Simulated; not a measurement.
# 3-layer 1T-PtSSe (AA) in a perpendicular field, part 2 of 3

Aim: how the 3-layer 1T-PtSSe (AA) screens a field along its normal, and what the field does to its bands. A positive field points along +c.

Plane-wave DFT, PBE-D3(BJ), built-in PAW (set soft_1); PAW set soft_1.

So far. Step 2 (Relaxation): The lattice constant a goes from 3.660 to 3.657 Å.

## Step 3: Single point, field 0

A sawtooth potential applies the field, turning back in the middle of the vacuum. With the dipole correction the typed value is the field outside the slab. The induced dipole is small, so the SCF threshold is tight.

The cell differs from the one that the last finished run ended in (c 55.967 → 30.126 Å).

input.yaml

```yaml
crystal:
  lattice:
    - [3.6571685465, 0.0, 0.0]
    - [-1.8285842733, 3.1672008672, 0.0]
    - [0.0, 0.0, 30.1264945631]
  atoms:
    - { symbol: Se, position: [0.6666666667, 0.3333333333, 0.2987403656] }
    - { symbol: Pt, position: [0.0, 0.0, 0.3434990636] }
    - { symbol: S, position: [0.3333333333, 0.6666666667, 0.3827632589] }
    - { symbol: Se, position: [0.6666666667, 0.3333333333, 0.4586190378] }
    - { symbol: Pt, position: [0.0, 0.0, 0.5024963041] }
    - { symbol: S, position: [0.3333333333, 0.6666666667, 0.5420283649] }
    - { symbol: Se, position: [0.6666666667, 0.3333333333, 0.6176914902] }
    - { symbol: Pt, position: [0.0, 0.0, 0.6610657725] }
    - { symbol: S, position: [0.3333333333, 0.6666666667, 0.7012596344] }
kpoints:
  mp_grid: { grid: [18, 18, 1] }
  band_path:
    path: [[0, 0, 0], [0.5, 0, 0], [0.33333333, 0.33333333, 0], [0, 0, 0]]
    npoints: 16
hamiltonian:
  xc: pbe
  dispersion: d3bj
  pseudopotentials: { kind: paw, paw: { folder: soft_1 } }
scf:
  occupations: { method: fermi_dirac, width: 0.02585 }
  convergence: { dr2_threshold: 1.0e-10 }
efield:
  axis: 3
  dipole_correction: true
  ramp_position: 0.97
  ramp_width: 0.06
  amplitude: 0
output:
  dos: { projected: true, e_range: [-6, 5] }
  write_potential: true
  write_density: true
  volumetric_format: npy
  elf: true
```

On the command line:

```bash
dft run input.yaml --threads 4 --pin off --max-ram 8192MiB --backend cpu --events-out ev --progress --plain --runs-dir out
```

Numbers of over 12 decimals in the logs are rounded to 6 here.

What it wrote:

```text
[...]
Crystal: 9 atoms, lattice volume = 348.955 Å³
Basis set: ecut = 420 eV, 6713 PW (Γ)
Bands: 72, of which v1, the nominal top of the filled ones, is band 60 counted from 1 (59 counted from 0)
Symmetry: 6 space group operations
[...]
k-points: 37 of 324 (time reversal used)
[...]
SCF iter   1: F=—  HF=-56697.341047 eV  |F-HF|=—  |Δ(HF+E_count)|=         —  Δρ=6.32e-2  dr2=1.71e1  ethr=3.10e-3  p=0.000 e·Å  D=6.52e-8 V/Å  ΔV_dip=-0.00 eV  dr2_dipole=5.37e-1  V_vac-E_F(+/−)=4.60/4.60 eV  ⟨swp⟩=9.5  Hψ=12181  notcnv=0  defer=1
efield: sawtooth ramp at fractional position 0.9700 (set: `efield.ramp_position`, or a place that a band, a saddle search or an elastic batch's reference lends), width 0.0600; the density the first Hamiltonian is built on has a dipole p = 0.000 e·Å; the dipole correction subtracts the counter field D = 6.52e-8 V/Å, which shifts the + side's vacuum level by -0.00 eV against the − side's; the planar-averaged density in the ramp window peaks in size at 7.5e-6 e/Å³
[...]
SCF iter   2: F=—  HF=-56695.451085 eV  |F-HF|=—  |Δ(HF+E_count)|=    1.89e0  Δρ=3.22e-2  dr2=5.66e1  ethr=3.10e-3  p=-0.179 e·Å  D=-9.30e-2 V/Å  ΔV_dip=2.80 eV  dr2_dipole=3.43e1  V_vac-E_F(+/−)=7.02/4.22 eV  ⟨swp⟩=3.5  Hψ=5827  notcnv=0  defer=221  recentre
[...]
SCF iter  16: F=-56694.274279 eV  HF=-56694.274279 eV  |F-HF|=8.73e-11  |Δ(HF+E_count)|=  1.02e-10  Δρ=4.38e-8  dr2=1.44e-11  ethr=1.00e-12  p=-0.083 e·Å  D=-4.31e-2 V/Å  ΔV_dip=1.30 eV  dr2_dipole=2.26e-13  V_vac-E_F(+/−)=5.60/4.31 eV  ⟨swp⟩=14.1  Hψ=9277  notcnv=0
SCF 1 converged in 16 iterations: F = -56694.274279 eV  dr2 = 1.44e-11
[...]
NSCF: frozen V_eff on 49 k-points
efield: sawtooth ramp at fractional position 0.9700 (kept from the solve that this one continues, or follows in the run), width 0.0600; the density the first Hamiltonian is built on has a dipole p = -0.083 e·Å; the dipole correction subtracts the counter field D = -4.31e-2 V/Å, which shifts the + side's vacuum level by +1.30 eV against the − side's; the planar-averaged density in the ramp window peaks in size at 7.6e-6 e/Å³
[...]
SCF converged after 16 iterations
Free energy (F): -56694.274279 eV
[...]
Internal energy: -56694.271513 eV  (E = F + TS)
E sigma→0 (E₀):  -56694.272896 eV
Entropy (-TS):   -0.002767 eV (-0.307 meV/atom)
Fermi energy:    3.558403 eV
Dipole field:    D = -0.043053 V/Å  (p = -0.083026 e·Å, saw-weighted, corrected)
Work function:   Φ+ = 5.6031 eV   Φ− = 4.3061 eV
Levels:          The Fermi level and band energies are counted from a zero that moves with the ramp; work functions are not
[...]
--- Band table (eV; the first three rows and the last of 37) ---
  k-point 0: bands = [... 56 lower, 2.5238, 2.5483, 2.5483, 3.5194, 4.9027, 4.9027, 5.3956, 5.3956, ... 8 higher]
  k-point 1: bands = [... 56 lower, 2.5611, 2.5877, 2.8039, 3.5551, 4.7302, 4.8373, 5.1861, 5.3496, ... 8 higher]
  k-point 2: bands = [... 56 lower, 2.5801, 2.6470, 3.0887, 3.4698, 4.4591, 4.6843, 4.8259, 5.2305, ... 8 higher]
  k-point 36: bands = [... 56 lower, 1.3490, 1.5130, 1.7362, 2.1048, 3.5167, 4.0340, 4.4099, 4.7671, ... 8 higher]
```

Wall time 73 s (4 threads of Arm Neoverse V1, shared host); peak memory 1.5 GiB.

Numbers from this step:

| Property | Result |
| --- | --- |
| energy at zero smearing | -56694.2729 eV |
| work function, upper face | 5.603 eV |
| work function, lower face | 4.306 eV |
| dipole along the normal | -0.08303 e·Å |
| step between the vacuum levels | 1.297 eV |

Running mean over a fixed 2.7 Å (it still follows the layers) of the planar mean; the ramp of the sawtooth is left out. The electron's electrostatic potential energy less the Fermi level by z:

z (Å), electron's electrostatic potential energy less the Fermi level (eV) and a bar from the least value:
```
        4       4.31 ###########################
        5       4.30 ###########################
        6       4.26 ###########################
        7       3.51 ##########################
        8       0.75 ####################
        9      -4.58 #########
       10      -9.00 
       11      -9.05 
       12      -4.13 ##########
       13      -1.99 ###############
       14      -5.83 #######
       15      -9.23 
       16      -7.93 ###
       17      -3.14 ############
       18      -1.96 ###############
       19      -6.67 #####
       20      -9.06 
       21      -6.01 #######
       22       0.42 ####################
       23       4.71 ############################
       24       5.56 ##############################
       25       5.60 ##############################
       26       5.60 ##############################
```

The density of states has structure finer than the step of the table below, so its rows give means over 0.2 eV, whole bins alone (the curve runs from -6 to 1.99 eV). Peaks (eV: height): -5.89: 14.2, -5.83: 17.9, -5.70: 13.6, -4.43: 13.4, -3.60: 16.0, -3.38: 14.8, -2.97: 12.9.

Table of density of states by energy, zero at the Fermi level; means over each step:

```
energy (eV)  density of states (states/eV a cell)
       -5.8                                  12.0
       -5.6                                  6.83
       -5.4                                  7.26
       -5.2                                  5.98
       -5.0                                  7.67
       -4.8                                  9.00
       -4.6                                  9.23
       -4.4                                  11.1
       -4.2                                  9.14
       -4.0                                  5.47
       -3.8                                  5.78
       -3.6                                  9.59
       -3.4                                  10.7
       -3.2                                  8.34
       -3.0                                  9.93
       -2.8                                  8.85
       -2.6                                  8.16
       -2.4                                  6.26
       -2.2                                  7.94
       -2.0                                  9.45
       -1.8                                  8.41
       -1.6                                  6.78
       -1.4                                  5.57
       -1.2                                  4.19
       -1.0                                  4.57
       -0.8                                  2.77
       -0.6                                  2.32
       -0.4                                 0.847
       -0.2                                 0.661
        0.0                                 0.925
        0.2                                  4.72
        0.4                                  2.54
        0.6                                  4.73
        0.8                                  5.70
        1.0                                  8.54
        1.2                                  5.81
        1.4                                  5.18
        1.6                                  7.71
        1.8                                  6.41
```

Projected DOS per atom over height of the atomic layer and energy from the Fermi level. Layers: Se Pt S Se Pt S Se Pt S from below.

Ten even steps from '0' (0.03 states/eV) to '9' (3.64 states/eV), each cell a mean:
```
000111322
111212211
222211111
222111000
221011000
000000000
000000000
000000102
000000213
101112212
313222222
222222121
222122121
121131191
141191040
191040020
010020161
040161262
152251031
251020121
120121142
232242283
```
Columns: height of the atomic layer (Å) from 9 to 21.1 (not evenly spaced); rows upwards: energy from the Fermi level (eV) from -5.96 to 1.96.

The electronic bands at the labelled points (eV, zero at the Fermi level):

```
  point  band 57  band 58  band 59  band 60  band 61  band 62  band 63  band 64
      Γ    -1.03    -1.01    -1.01    -0.04     1.34     1.34     1.84     1.84
halfway    -1.50    -1.22    -1.14    -0.60     0.16     0.85     0.86     1.46
      M    -2.70    -2.60    -2.26    -1.54     0.84     0.97     1.38     1.63
halfway    -2.45    -1.96    -1.67    -1.48     0.50     0.59     1.04     1.37
      K    -2.21    -2.05    -1.82    -1.45    -0.04     0.48     0.85     1.21
halfway    -1.59    -1.25    -1.14    -0.63     0.27     0.51     0.82     1.23
      Γ    -1.03    -1.01    -1.01    -0.04     1.34     1.34     1.84     1.84
```

ELF in the ca plane at fractional y = 0.000, with atoms of Pt within 0.2 Å of it. It is the smooth field of the valence electrons, not physical close to the nuclei.

Ten even steps from '0' (0.00) to '9' (0.69), each cell a mean:
```
00000000000000000001347888742000124788875310
00000000000000000012344676432100134467643310
00000000000000001346664444454211466544445531
00000000000000024689885334687423688643368752
00000000000000135899986324788523898632368862
00000000000000125899986324788523788642368862
00000000000000012567775334566312577543356641
00000000000000000124444565443101244456544320
00000000000000000001346787542000134578764210
00000000000000000001358888852000135788885310
```
Columns run along c (16.0 Å, from fractional 0.06 to 0.59 of the cell), rows up along a (3.7 Å). Atoms in or near the plane, at fractional coordinates: Pt at (0.34, 0.00), Pt at (0.50, 0.00).

Valence density in the ca plane at fractional y = 0.000, with atoms of Pt within 0.2 Å of it. It is the smooth field of the valence electrons, not physical close to the nuclei.

Values in units of 1e0 e/Å³, 6 rows by 16 columns, each cell a mean:
```
0.0 0.0 0.0 0.0 0.0 0.0 0.6 6.5 2.0 0.1 0.1 1.3 6.9 1.0 0.1 0.1
0.0 0.0 0.0 0.0 0.0 0.1 0.3 0.9 0.4 0.1 0.1 0.4 1.0 0.3 0.1 0.2
0.0 0.0 0.0 0.0 0.0 0.2 0.3 0.2 0.3 0.2 0.2 0.3 0.2 0.3 0.2 0.3
0.0 0.0 0.0 0.0 0.0 0.1 0.3 0.3 0.3 0.2 0.2 0.3 0.3 0.3 0.2 0.2
0.0 0.0 0.0 0.0 0.0 0.1 0.3 2.0 0.7 0.1 0.1 0.5 2.1 0.4 0.1 0.1
0.0 0.0 0.0 0.0 0.0 0.0 0.7 8.4 2.7 0.1 0.1 1.7 8.8 1.4 0.0 0.1
```
Columns run along c (16.0 Å, from fractional 0.10 to 0.63 of the cell), rows up along a (3.7 Å). Atoms in or near the plane, at fractional coordinates: Pt at (0.34, 0.00), Pt at (0.50, 0.00).

Electrostatic potential energy in the ca plane at fractional y = 0.000, with atoms of Pt within 0.2 Å of it. With pseudopotentials it is smooth inside the atoms' cores, unlike the true potential.

Ten even steps from '0' (-60 eV) to '9' (8 eV), each cell a mean:
```
99999999999999999999982000489999998400037999
99999999999999999999986213799999999731268999
99999999999999999999998777899999999877789999
99999999999999999999889999999999988999999999
99999999999999999998889999989999988899998899
99999999999999999998889999989999988999998999
99999999999999999999998888999999999988899999
99999999999999999999997545899999999854579999
99999999999999999999984001589999998510048999
99999999999999999999972000389999998300027999
```
Columns run along c (16.0 Å, from fractional 0.06 to 0.59 of the cell; values clipped at the 3rd and 97th percentile), rows up along a (3.7 Å). Atoms in or near the plane, at fractional coordinates: Pt at (0.34, 0.00), Pt at (0.50, 0.00).

The work function of the upper face is 5.60 eV.

## Step 4: Atoms held, field 0.1 V/Å

input.yaml: that of step 3 with these lines changed.

```diff
@@ -30,7 +30,6 @@
   dipole_correction: true
-  ramp_position: 0.97
-  ramp_width: 0.06
-  amplitude: 0
+  ramp_position: 0.9502
+  ramp_width: 0.0996
+  amplitude: 0.1
 output:
-  dos: { projected: true, e_range: [-6, 5] }
   write_potential: true
@@ -38,2 +37 @@
   volumetric_format: npy
-  elf: true
```

What it wrote:

```text
[...]
Crystal: 9 atoms, lattice volume = 348.955 Å³
Basis set: ecut = 420 eV, 6713 PW (Γ)
Bands: 72, of which v1, the nominal top of the filled ones, is band 60 counted from 1 (59 counted from 0)
Symmetry: 6 space group operations
[...]
k-points: 37 of 324 (time reversal used)
[...]
k-point 0: bands = [... 56 lower, 2.5172, 2.5542, 2.5542, 3.5158, 4.8904, 4.8904, 5.3874, 5.3874, ... 8 higher]
  k-point 1: bands = [... 56 lower, 2.5670, 2.5967, 2.7957, 3.5517, 4.7171, 4.8251, 5.1783, 5.3415, ... 8 higher]
  k-point 2: bands = [... 56 lower, 2.5858, 2.6599, 3.0785, 3.4678, 4.4435, 4.6724, 4.8195, 5.2259, ... 8 higher]
  k-point 36: bands = [... 56 lower, 1.3392, 1.5064, 1.7377, 2.1137, 3.5005, 4.0265, 4.4039, 4.7633, ... 8 higher]
[key lines of the parts left out:]
SCF converged after 16 iterations
Free energy (F): -56694.270476 eV
Fermi energy:    3.549455 eV
Dipole field:    D = 0.003629 V/Å  (p = 0.006997 e·Å, saw-weighted, corrected)
```

Run time: 75 s. Hardware: 4 threads; peak memory 1.4 GiB.

The dipole is 0.00700 e·Å, 0.0900 e·Å from its value without field.

## Step 5: Single point, field -0.1 V/Å

input.yaml: that of step 4 with these lines changed.

```diff
@@ -32,3 +32,3 @@
   ramp_width: 0.0996
-  amplitude: 0.1
+  amplitude: -0.1
 output:
```

What it wrote:

```text
[...]
Crystal: 9 atoms, lattice volume = 348.955 Å³
Basis set: ecut = 420 eV, 6713 PW (Γ)
Bands: 72, of which v1, the nominal top of the filled ones, is band 60 counted from 1 (59 counted from 0)
Symmetry: 6 space group operations
[...]
k-points: 37 of 324 (time reversal used)
[...]
k-point 0: bands = [... 56 lower, 2.5299, 2.5409, 2.5409, 3.5221, 4.9144, 4.9144, 5.4033, 5.4033, ... 8 higher]
  k-point 1: bands = [... 56 lower, 2.5538, 2.5772, 2.8114, 3.5575, 4.7427, 4.8488, 5.1931, 5.3571, ... 8 higher]
  k-point 2: bands = [... 56 lower, 2.5729, 2.6325, 3.0984, 3.4707, 4.4744, 4.6956, 4.8315, 5.2243, ... 8 higher]
  k-point 36: bands = [... 56 lower, 1.3582, 1.5188, 1.7336, 2.0947, 3.5326, 4.0404, 4.4151, 4.7700, ... 8 higher]
[key lines of the parts left out:]
SCF converged after 16 iterations
Free energy (F): -56694.287078 eV
Fermi energy:    3.566566 eV
Dipole field:    D = -0.089663 V/Å  (p = -0.172911 e·Å, saw-weighted, corrected)
```

Elapsed: 72 s, on 4 threads; peak memory 1.4 GiB; 4.8 min of CPU time.

The dipole is -0.173 e·Å, -0.0899 e·Å from its value without field.

(Part 2 of 3 ends here.)

[Logs are printed without paths, hosts, clocks, repeated set-up lines and the standing remarks that a program may print on its own settings, such as how far it seeks lower states.]

[Hosts, paths, dates, database ids (printed as entryN), source tags and the programs' standing remarks are cut or masked in the printed files.]

[Maps of the electrostatic potential energy from the program leave out the sawtooth potential of an applied field or a dipole correction, so their vacuum need not be flat; planar profiles and work functions include it.]

[The density of states shown here was stored with 400 of the rows of the run's finer table, so its peaks can read low, often by over a quarter, or be missed, and its means over a window can be off by a tenth or more.]
